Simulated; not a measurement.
# Zr2CO2 MXene, 4 layers (80 atoms) in motion

Wanted: a short trajectory of Zr2CO2 MXene, 4 layers (80 atoms) with its pair distributions.

Program: an electronic-structure code. Level of theory: Kohn-Sham DFT, PBE+D3(BJ), PAW (set soft_2), plane waves. Results are calculated unless marked as measured.

### Step 1. The starting structure

The cell holds 80 atoms: 16 C, 32 Zr and 32 O. Cell: a = 6.752 Å, b = 6.752 Å, c = 40.780 Å, α = 90.0°, β = 90.0°, γ = 120.0°. It derives from Zr2CO2 (Zr2CO2 MXene). 4 layers of Zr2CO2 MXene (a = 3.31 Å), 2 x 2 cells, biaxial strain +2 %, every second layer slid by 0.333 of a1 + 2 a2; facing planes 2.84, 2.72, 2.82 Å apart; 14 Å of vacuum. Regions: layer 1, 20 atoms (4 C, 8 Zr and 8 O); layer 2, 20 atoms (4 C, 8 Zr and 8 O); layer 3, 20 atoms (4 C, 8 Zr and 8 O); layer 4, 20 atoms (4 C, 8 Zr and 8 O). Vacuum lies along c.

Before any run, some limits are plain. The cell is under 6 Å thick along two periodic directions, so every atom has periodic images of itself close by, which move with it and show among its neighbours and in g(r).

### Step 2. Dynamics started at 400 K

A Nosé–Hoover thermostat steers the temperature while disturbing the dynamics little. The time step is 1.0 fs.

Contents of input.yaml:

```yaml
crystal:
  lattice:
    - [6.7524, 0.0, 0.0]
    - [-3.3762, 5.84775, 0.0]
    - [0.0, 0.0, 40.78]
  atoms:
    - { symbol: C, position: [0.00404, 0.00017, 0.22835] }
    - { symbol: Zr, position: [0.16704, 0.33497, 0.26193] }
    - { symbol: Zr, position: [0.33202, 0.1635, 0.19448] }
    - { symbol: O, position: [0.33551, 0.16654, 0.28419] }
    - { symbol: O, position: [0.16881, 0.33586, 0.17151] }
    - { symbol: C, position: [0.00351, 0.50165, 0.2282] }
    - { symbol: Zr, position: [0.16715, 0.83519, 0.26144] }
    - { symbol: Zr, position: [0.33121, 0.66489, 0.19415] }
    - { symbol: O, position: [0.33593, 0.66698, 0.28433] }
    - { symbol: O, position: [0.16337, 0.83428, 0.17136] }
    - { symbol: C, position: [0.49751, 0.99558, 0.2283] }
    - { symbol: Zr, position: [0.6677, 0.33459, 0.26154] }
    - { symbol: Zr, position: [0.83174, 0.16714, 0.19407] }
    - { symbol: O, position: [0.83438, 0.1682, 0.28441] }
    - { symbol: O, position: [0.66602, 0.33446, 0.17153] }
    - { symbol: C, position: [0.49717, 0.49893, 0.22794] }
    - { symbol: Zr, position: [0.66697, 0.83423, 0.26152] }
    - { symbol: Zr, position: [0.83586, 0.66864, 0.19466] }
    - { symbol: O, position: [0.83563, 0.66683, 0.28463] }
    - { symbol: O, position: [0.66606, 0.83417, 0.17211] }
    - { symbol: C, position: [0.16599, 0.33439, 0.41044] }
    - { symbol: Zr, position: [0.33322, 0.66542, 0.44427] }
    - { symbol: Zr, position: [0.50499, 0.50208, 0.37657] }
    - { symbol: O, position: [0.49777, 0.49861, 0.46665] }
    - { symbol: O, position: [0.33488, 0.66765, 0.35418] }
    - { symbol: C, position: [0.16912, 0.83649, 0.41034] }
    - { symbol: Zr, position: [0.33487, 0.16828, 0.44432] }
    - { symbol: Zr, position: [0.49906, 3.0e-05, 0.37668] }
    - { symbol: O, position: [0.50046, 0.0016, 0.4668] }
    - { symbol: O, position: [0.3321, 0.16482, 0.35355] }
    - { symbol: C, position: [0.66777, 0.33457, 0.41046] }
    - { symbol: Zr, position: [0.83189, 0.6645, 0.44395] }
    - { symbol: Zr, position: [0.00231, 0.49905, 0.37638] }
    - { symbol: O, position: [0.0014, 0.50298, 0.46664] }
    - { symbol: O, position: [0.8319, 0.66599, 0.35389] }
    - { symbol: C, position: [0.66632, 0.83347, 0.4104] }
    - { symbol: Zr, position: [0.83351, 0.16744, 0.44408] }
    - { symbol: Zr, position: [0.99968, 0.00104, 0.37694] }
    - { symbol: O, position: [0.00213, 0.00164, 0.46707] }
    - { symbol: O, position: [0.83154, 0.16179, 0.35393] }
    - { symbol: C, position: [0.99981, 0.00213, 0.59003] }
    - { symbol: Zr, position: [0.16633, 0.33536, 0.62304] }
    - { symbol: Zr, position: [0.33231, 0.16612, 0.55683] }
    - { symbol: O, position: [0.3352, 0.16705, 0.64627] }
    - { symbol: O, position: [0.16737, 0.33307, 0.53344] }
    - { symbol: C, position: [0.99978, 0.5004, 0.58992] }
    - { symbol: Zr, position: [0.16479, 0.8338, 0.62335] }
    - { symbol: Zr, position: [0.33586, 0.66663, 0.55621] }
    - { symbol: O, position: [0.33681, 0.66889, 0.64645] }
    - { symbol: O, position: [0.16558, 0.83403, 0.53344] }
    - { symbol: C, position: [0.50258, 0.00105, 0.58997] }
    - { symbol: Zr, position: [0.66503, 0.33369, 0.62305] }
    - { symbol: Zr, position: [0.83208, 0.16468, 0.5566] }
    - { symbol: O, position: [0.83558, 0.16935, 0.64616] }
    - { symbol: O, position: [0.66712, 0.33436, 0.53345] }
    - { symbol: C, position: [0.50152, 0.50295, 0.5899] }
    - { symbol: Zr, position: [0.66344, 0.82998, 0.62355] }
    - { symbol: Zr, position: [0.83071, 0.66557, 0.5564] }
    - { symbol: O, position: [0.83484, 0.66636, 0.64631] }
    - { symbol: O, position: [0.66822, 0.83158, 0.53343] }
    - { symbol: C, position: [0.16745, 0.33622, 0.77226] }
    - { symbol: Zr, position: [0.33213, 0.66539, 0.80531] }
    - { symbol: Zr, position: [0.50275, 0.50396, 0.73857] }
    - { symbol: O, position: [0.50024, 0.49855, 0.82844] }
    - { symbol: O, position: [0.33166, 0.66736, 0.71563] }
    - { symbol: C, position: [0.16723, 0.83144, 0.77171] }
    - { symbol: Zr, position: [0.33325, 0.1654, 0.80581] }
    - { symbol: Zr, position: [0.50025, 0.00085, 0.73901] }
    - { symbol: O, position: [0.50347, 0.0016, 0.82777] }
    - { symbol: O, position: [0.33245, 0.1634, 0.71549] }
    - { symbol: C, position: [0.66784, 0.33524, 0.77208] }
    - { symbol: Zr, position: [0.83275, 0.66953, 0.80525] }
    - { symbol: Zr, position: [0.99857, 0.4995, 0.73818] }
    - { symbol: O, position: [0.99886, 0.49935, 0.82803] }
    - { symbol: O, position: [0.8321, 0.6649, 0.71491] }
    - { symbol: C, position: [0.66912, 0.833, 0.77168] }
    - { symbol: Zr, position: [0.83448, 0.16768, 0.80599] }
    - { symbol: Zr, position: [0.003, 0.00259, 0.73823] }
    - { symbol: O, position: [0.00314, 0.00277, 0.82837] }
    - { symbol: O, position: [0.83331, 0.16641, 0.71548] }
kpoints:
  mp_grid: { grid: [2, 2, 1] }
hamiltonian:
  xc: pbe
  dispersion: d3bj
scf:
  occupations: { method: fixed }
output:
  forces: true
md:
  timestep: 1.0
  n_steps: 46
  ensemble: nvt_nose_hoover
  temperature: 400
  initial_velocities: maxwell_boltzmann
  seed: 8314
```

Run with:

```
> dft run input.yaml --threads 8 --pin off --max-ram 15872MiB --backend cpu --events-out ev --progress --plain --runs-dir out
```

Numbers of over 12 decimals in the logs are rounded to 6 here.

Output:

```text
Warning: md: disabling space-group detection — thermal motion breaks the input geometry's symmetry, so no spatial operation reduces the k-mesh or symmetrises the density; time reversal is kept, so that k and −k are solved as one point where they differ and the mesh holds both, and exact exchange and, on two spinor components, a DFT+U term hold to it where the run has them: [...]
Engine: dft, x86_64-unknown-linux-gnu
Pseudopotentials: kind: paw
Pseudopotential: C, paw, valence charge 4, recommended cutoff 420 eV (normal), C.paw
Pseudopotential: Zr, paw, valence charge 12, recommended cutoff 420 eV (normal), Zr.paw
Pseudopotential: O, paw, valence charge 6, recommended cutoff 420 eV (normal), O.paw
[... 5 lines on functional and potentials left out ...]
Crystal: 80 atoms, lattice volume = 1610.253 Å³
Basis set: ecut = 420 eV, 31517 PW (Γ), exchange–correlation on 96×96×576 points (8 copies of the dense FFT grid, shifted against one another)
Bands: 400, of which v1, the nominal top of the filled ones, is band 320 counted from 1 (319 counted from 0)
Symmetry: 1 space group operations
k-points: 4
[... 7 lines on functional and potentials left out ...]
Initial density: superposition of atomic densities (neutral atoms: chi_scale 0, normalization atom), corrected by the library's trained network
Initial wavefunctions: pseudopotential atomic-orbital guess
Functional: x = pbe(κ = 0.804, μ = 0.219515), c = pbe(β = 0.066725)
SCF iter   1: F=—  HF=-156170.061170 eV  |F-HF|=—  |Δ(HF+E_count)|=         —  Δρ=5.64e-3  dr2=8.80e-1  ethr=1.77e-3  ⟨swp⟩=4.0  Hψ=5092  notcnv=0  defer=284
preconditioner: auto → Resta (q_TF=auto, 2.339 Å⁻¹)  ε∞=4.9  [insulator: Δε(μ)=1.066 eV  Ē_g=9.201 eV  n_scr=384 (ndim 8)  ℏωp=18.1 eV  f_vac=0.320  ε∞_Penn≈4.9  vacuum switching on, ρ_ref=6.1e-3 e/Å³]
SCF iter   2: F=—  HF=-156169.933948 eV  |F-HF|=—  |Δ(HF+E_count)|=   1.27e-1  Δρ=2.32e-3  dr2=8.00e-2  ethr=1.37e-4  ⟨swp⟩=2.0  Hψ=2358  notcnv=0  defer=310
SCF iter   3: F=—  HF=-156169.926609 eV  |F-HF|=—  |Δ(HF+E_count)|=   7.34e-3  Δρ=1.21e-3  dr2=2.92e-2  ethr=1.25e-5  ⟨swp⟩=2.2  Hψ=1976  notcnv=0  defer=311
SCF iter   4: F=—  HF=-156169.929306 eV  |F-HF|=—  |Δ(HF+E_count)|=   2.70e-3  Δρ=1.15e-3  dr2=3.18e-2  ethr=4.56e-6  ⟨swp⟩=2.2  Hψ=2093  notcnv=0  defer=312
SCF iter   5: F=—  HF=-156169.925977 eV  |F-HF|=—  |Δ(HF+E_count)|=   3.33e-3  Δρ=2.09e-4  dr2=9.69e-4  ethr=4.56e-6  ⟨swp⟩=2.2  Hψ=1953  notcnv=0  defer=312
SCF iter   6: F=—  HF=-156169.925992 eV  |F-HF|=—  |Δ(HF+E_count)|=   1.56e-5  Δρ=1.58e-4  dr2=6.29e-4  ethr=1.51e-7  ⟨swp⟩=3.0  Hψ=2357  notcnv=0  defer=284
SCF iter   7: F=—  HF=-156169.925953 eV  |F-HF|=—  |Δ(HF+E_count)|=   3.97e-5  Δρ=5.32e-5  dr2=8.39e-5  ethr=9.83e-8  ⟨swp⟩=2.0  Hψ=1982  notcnv=0  defer=284
SCF iter   8: F=—  HF=-156169.925593 eV  |F-HF|=—  |Δ(HF+E_count)|=   3.60e-4  Δρ=1.72e-5  dr2=8.58e-6  ethr=1.31e-8  ⟨swp⟩=2.0  Hψ=2076  notcnv=0  defer=284
SCF iter   9: F=—  HF=-156169.925608 eV  |F-HF|=—  |Δ(HF+E_count)|=   1.56e-5  Δρ=1.57e-5  dr2=5.87e-6  ethr=1.34e-9  ⟨swp⟩=2.0  Hψ=2365  notcnv=0  defer=284
SCF iter  10: F=—  HF=-156169.925608 eV  |F-HF|=—  |Δ(HF+E_count)|=   6.00e-7  Δρ=6.71e-6  dr2=1.16e-6  ethr=9.16e-10  ⟨swp⟩=2.2  Hψ=2079  notcnv=0  defer=284
SCF iter  11: F=—  HF=-156169.925608 eV  |F-HF|=—  |Δ(HF+E_count)|=   1.20e-7  Δρ=2.85e-6  dr2=2.13e-7  ethr=1.82e-10  ⟨swp⟩=2.2  Hψ=2088  notcnv=0  defer=284
SCF iter  12: F=-156169.925608 eV  HF=-156169.925608 eV  |F-HF|=7.36e-9  |Δ(HF+E_count)|=   1.46e-8  Δρ=9.84e-7  dr2=2.61e-8  ethr=1.25e-11  ⟨swp⟩=4.2  Hψ=4816  notcnv=0
SCF 1 converged in 12 iterations: F = -156169.925608 eV  dr2 = 2.61e-8
  greatest PAW one-centre occupation: 0.995 electrons in one spin orbital (limit 2), on the Zr atom at site 6 (counted from 0), in its partial waves of l = 0
md step     0: t =     0.00 fs  T =   400.0 K  F+E_penalty+E_count = -156169.92560762 eV  E_kin = 4.084616 eV  conserved = -156165.84099165 eV  (12 SCF iters)
[...]
md step     1: t =     1.00 fs  T =   399.6 K  F+E_penalty+E_count = -156169.92158826 eV  E_kin = 4.080600 eV  conserved = -156165.84098826 eV  (10 SCF iters)
[...]
md step     2: t =     2.00 fs  T =   396.9 K  F+E_penalty+E_count = -156169.89421295 eV  E_kin = 4.053271 eV  conserved = -156165.84094386 eV  (10 SCF iters)
md step     3: t =     3.00 fs  T =   392.0 K  F+E_penalty+E_count = -156169.84422543 eV  E_kin = 4.003374 eV  conserved = -156165.84086128 eV  (10 SCF iters)
md step     4: t =     4.00 fs  T =   385.1 K  F+E_penalty+E_count = -156169.77300631 eV  E_kin = 3.932297 eV  conserved = -156165.84074316 eV  (10 SCF iters)
md step     5: t =     5.00 fs  T =   376.2 K  F+E_penalty+E_count = -156169.68252737 eV  E_kin = 3.842021 eV  conserved = -156165.84059346 eV  (3 SCF iters)
md step     6: t =     6.00 fs  T =   365.8 K  F+E_penalty+E_count = -156169.57528477 eV  E_kin = 3.735050 eV  conserved = -156165.84041962 eV  (3 SCF iters)
md step     7: t =     7.00 fs  T =   353.9 K  F+E_penalty+E_count = -156169.45421424 eV  E_kin = 3.614328 eV  conserved = -156165.84022860 eV  (3 SCF iters)
md step     8: t =     8.00 fs  T =   341.1 K  F+E_penalty+E_count = -156169.32258869 eV  E_kin = 3.483142 eV  conserved = -156165.84002324 eV  (3 SCF iters)
md step     9: t =     9.00 fs  T =   327.6 K  F+E_penalty+E_count = -156169.18390463 eV  E_kin = 3.344999 eV  conserved = -156165.83980801 eV  (2 SCF iters)
md step    10: t =    10.00 fs  T =   313.7 K  F+E_penalty+E_count = -156169.04175885 eV  E_kin = 3.203501 eV  conserved = -156165.83959115 eV  (9 SCF iters)
md step    11: t =    11.00 fs  T =   299.9 K  F+E_penalty+E_count = -156168.89972108 eV  E_kin = 3.062219 eV  conserved = -156165.83938394 eV  (3 SCF iters)
md step    12: t =    12.00 fs  T =   286.4 K  F+E_penalty+E_count = -156168.76120421 eV  E_kin = 2.924565 eV  conserved = -156165.83919450 eV  (4 SCF iters)
md step    13: t =    13.00 fs  T =   273.6 K  F+E_penalty+E_count = -156168.62934042 eV  E_kin = 2.793674 eV  conserved = -156165.83902901 eV  (4 SCF iters)
md step    14: t =    14.00 fs  T =   261.7 K  F+E_penalty+E_count = -156168.50686747 eV  E_kin = 2.672281 eV  conserved = -156165.83889406 eV  (3 SCF iters)
md step    15: t =    15.00 fs  T =   251.0 K  F+E_penalty+E_count = -156168.39602917 eV  E_kin = 2.562630 eV  conserved = -156165.83879437 eV  (3 SCF iters)
md step    16: t =    16.00 fs  T =   241.5 K  F+E_penalty+E_count = -156168.29849732 eV  E_kin = 2.466391 eV  conserved = -156165.83873448 eV  (3 SCF iters)
md step    17: t =    17.00 fs  T =   233.5 K  F+E_penalty+E_count = -156168.21532163 eV  E_kin = 2.384619 eV  conserved = -156165.83871492 eV  (3 SCF iters)
md step    18: t =    18.00 fs  T =   227.0 K  F+E_penalty+E_count = -156168.14691185 eV  E_kin = 2.317731 eV  conserved = -156165.83873207 eV  (2 SCF iters)
md step    19: t =    19.00 fs  T =   221.9 K  F+E_penalty+E_count = -156168.09305571 eV  E_kin = 2.265525 eV  conserved = -156165.83878359 eV  (4 SCF iters)
md step    20: t =    20.00 fs  T =   218.1 K  F+E_penalty+E_count = -156168.05297510 eV  E_kin = 2.227234 eV  conserved = -156165.83886425 eV  (9 SCF iters)
md step    21: t =    21.00 fs  T =   215.6 K  F+E_penalty+E_count = -156168.02541830 eV  E_kin = 2.201624 eV  conserved = -156165.83896658 eV  (3 SCF iters)
md step    22: t =    22.00 fs  T =   214.2 K  F+E_penalty+E_count = -156168.00878313 eV  E_kin = 2.187110 eV  conserved = -156165.83908291 eV  (3 SCF iters)
md step    23: t =    23.00 fs  T =   213.7 K  F+E_penalty+E_count = -156168.00126063 eV  E_kin = 2.181902 eV  conserved = -156165.83920287 eV  (3 SCF iters)
[...]
md step    39: t =    39.00 fs  T =   254.7 K  F+E_penalty+E_count = -156168.34881969 eV  E_kin = 2.600680 eV  conserved = -156165.83956383 eV  (3 SCF iters)
md step    40: t =    40.00 fs  T =   259.4 K  F+E_penalty+E_count = -156168.39057830 eV  E_kin = 2.649190 eV  conserved = -156165.83967567 eV  (9 SCF iters)
md step    41: t =    41.00 fs  T =   264.0 K  F+E_penalty+E_count = -156168.43012279 eV  E_kin = 2.695779 eV  conserved = -156165.83980431 eV  (4 SCF iters)
md step    42: t =    42.00 fs  T =   268.1 K  F+E_penalty+E_count = -156168.46517453 eV  E_kin = 2.738165 eV  conserved = -156165.83994399 eV  (3 SCF iters)
md step    43: t =    43.00 fs  T =   271.6 K  F+E_penalty+E_count = -156168.49331482 eV  E_kin = 2.773922 eV  conserved = -156165.84008293 eV  (3 SCF iters)
md step    44: t =    44.00 fs  T =   274.3 K  F+E_penalty+E_count = -156168.51213301 eV  E_kin = 2.800627 eV  conserved = -156165.84020858 eV  (2 SCF iters)
md step    45: t =    45.00 fs  T =   275.8 K  F+E_penalty+E_count = -156168.51938584 eV  E_kin = 2.816011 eV  conserved = -156165.84031270 eV  (3 SCF iters)
[...]
md step    46: t =    46.00 fs  T =   276.0 K  F+E_penalty+E_count = -156168.51315777 eV  E_kin = 2.818129 eV  conserved = -156165.84038663 eV  (9 SCF iters)
SCF converged after 9 iterations
Free energy (F): -156168.513158 eV
Harris-Foulkes:  -156168.513158 eV  (|F-HF|=1.04e-8)
Internal energy: -156168.513158 eV  (E = F + TS)
E sigma→0 (E₀):  -156168.513158 eV
Fermi energy:    6.301284 eV
--- Per-component energies (eV) ---
  E_band       = -6725.361148
  E_kinetic    = 17666.768132
  E_local      = -549897.429927  (includes V_loc(G=0)·N_el)
  E_nonlocal   = 4410.298037
  E_hartree    = 267484.245695
  E_xc         = -8337.347174
  E_vxc        = -10117.611120  (∫ρ·V_xc dr)
  E_paw        = -101124.755747  (= ΣΔE_a)
  E_vpaw       = -3755.957864  (= ΣTr[D̂ρ^β])
  E_aug_tail   = 0.078599  (compensation charges beyond the density's cutoff)
  E_ewald      = 213648.961042
  E_disp       = -19.331815  (pairwise vdW)
  E_smearing   = -0.000000  (= −TS)
  E_closure    = -0.000000  (closes the sum)
  Σ components = -156168.513158   (vs F -156168.513158, Δ=0.00e0)
--- Forces (eV/Å), atoms counted from 1 ---
  atom   1  C     -0.23758355     0.33756806     0.46778713
  atom   2  Zr    -0.21269251     0.76962864    -0.07070901
  atom   3  Zr     0.07191233    -0.58500362    -0.05840448
  atom   4  O     -0.01364675    -0.18150813    -0.08091408
  atom   5  O     -0.44440404     0.03593552     0.04912635
  atom   6  C      0.04778698    -0.44791453     0.14428562
  atom   7  Zr     0.20662990    -0.57382692     0.14837729
  atom   8  Zr    -0.16559848     0.00160166     0.11111309
  atom   9  O     -0.32290540     0.09145677    -0.00205755
  atom  10  O      0.10223597    -0.29531745    -0.31806693
  atom  11  C     -0.43931188     0.68698191     0.33742174
  atom  12  Zr     0.23131708    -0.16921099    -0.41766403
  atom  13  Zr     0.25643389     0.03968993     0.06071219
  atom  14  O     -0.78615587     0.20018886    -0.49558450
[...]
atom  79  O      0.12906514    -0.04738802     0.01985076
  atom  80  O      0.91196834    -0.30722801    -0.03663193
  max |Σ_I F_I| component: 3.42e-5 eV/Å
--- MD trajectory: 46 steps, t = 0.0 → 46.0 fs ---
  final state: T = 276.0 K   F+E_penalty+E_count = -156168.51315777 eV   E_kin = 2.818129 eV
  conserved energy: peak-to-peak 2.277e-3 eV (2.846e-5 eV/atom) over 46.0 fs
```

Elapsed: 12 min, on 8 threads of AMD EPYC 7R43, shared host; peak memory 12 GiB.

In the SCF lines HF is the Harris–Foulkes energy and dr2 the Hartree energy of the density residual, in eV; the loop may stop once dr2 is under the threshold and the program's other checks hold. Hψ counts applications of the Hamiltonian.

The program notes that it switched symmetry off.

The trajectory, sampled:

| time (fs) | T (K) | potential (meV/atom) | conserved (meV/atom) |
| --- | --- | --- | --- |
| 0.0 | 400 | 0.0 | 0.00 |
| 3.0 | 392 | 1.0 | 0.00 |
| 6.0 | 366 | 4.4 | 0.01 |
| 9.0 | 328 | 9.3 | 0.01 |
| 12.0 | 286 | 14.6 | 0.02 |
| 15.0 | 251 | 19.1 | 0.03 |
| 18.0 | 227 | 22.2 | 0.03 |
| 21.0 | 216 | 23.8 | 0.03 |
| 25.0 | 215 | 24.0 | 0.02 |
| 28.0 | 219 | 23.6 | 0.02 |
| 31.0 | 225 | 22.9 | 0.02 |
| 34.0 | 234 | 22.0 | 0.02 |
| 37.0 | 245 | 20.7 | 0.02 |
| 40.0 | 259 | 19.2 | 0.02 |
| 43.0 | 272 | 17.9 | 0.01 |
| 46.0 | 276 | 17.7 | 0.01 |

Mean square displacement from the first frame to the last: C 0.015 Å², Zr 0.012 Å², O 0.016 Å².

Table of mean square displacement by time lag:

| time lag (fs) | C (Å²) | O (Å²) | Zr (Å²) |
| --- | --- | --- | --- |
| 1.00 | 4.5e-5 | 4.1e-5 | 8.6e-6 |
| 2.00 | 1.8e-4 | 1.6e-4 | 3.4e-5 |
| 3.00 | 4.0e-4 | 3.6e-4 | 7.7e-5 |
| 4.00 | 6.9e-4 | 6.3e-4 | 1.4e-4 |
| 5.00 | 0.00106 | 9.7e-4 | 2.1e-4 |
| 6.00 | 0.00150 | 0.00138 | 3.0e-4 |
| 7.00 | 0.00200 | 0.00185 | 4.1e-4 |
| 8.00 | 0.00255 | 0.00237 | 5.3e-4 |
| 9.00 | 0.00314 | 0.00294 | 6.7e-4 |
| 10.00 | 0.00378 | 0.00355 | 8.2e-4 |
| 11.00 | 0.00445 | 0.00420 | 9.9e-4 |
| 12.00 | 0.00514 | 0.00487 | 0.00117 |
| 13.00 | 0.00586 | 0.00557 | 0.00137 |
| 14.00 | 0.00659 | 0.00628 | 0.00157 |
| 15.00 | 0.00732 | 0.00699 | 0.00179 |
| 16.00 | 0.00806 | 0.00770 | 0.00202 |
| 17.00 | 0.00879 | 0.00841 | 0.00227 |
| 18.00 | 0.00951 | 0.00910 | 0.00252 |
| 19.00 | 0.0102 | 0.00977 | 0.00279 |
| 20.00 | 0.0109 | 0.0104 | 0.00306 |
| 21.00 | 0.0115 | 0.0110 | 0.00335 |
| 22.00 | 0.0122 | 0.0116 | 0.00365 |
| 23.00 | 0.0127 | 0.0122 | 0.00395 |

Over the second half of 46 fs the temperature averages 241 K, rising from about 216 to 272 K (means over the first and last quarter of that half). The conserved energy stays within 0.028 meV/atom, peak to peak. From first frame to last O has the largest mean square displacement, 0.016 Å² at the end; the farthest move is 0.29 Å. The mean temperature of 241 K lies well off the 400 K of the input, so the thermostat hasn't yet brought the run to equilibrium. The run spans 0.05 ps, too short for its means to be equilibrium values.

[end of part 1 of 2]

[Logs are printed without paths, hosts, clocks, repeated set-up lines and the standing remarks that a program may print on its own settings, such as how far it seeks lower states.]

[Hosts, paths, dates, database ids (printed as entryN), source tags and the programs' standing remarks are cut or masked in the printed files.]
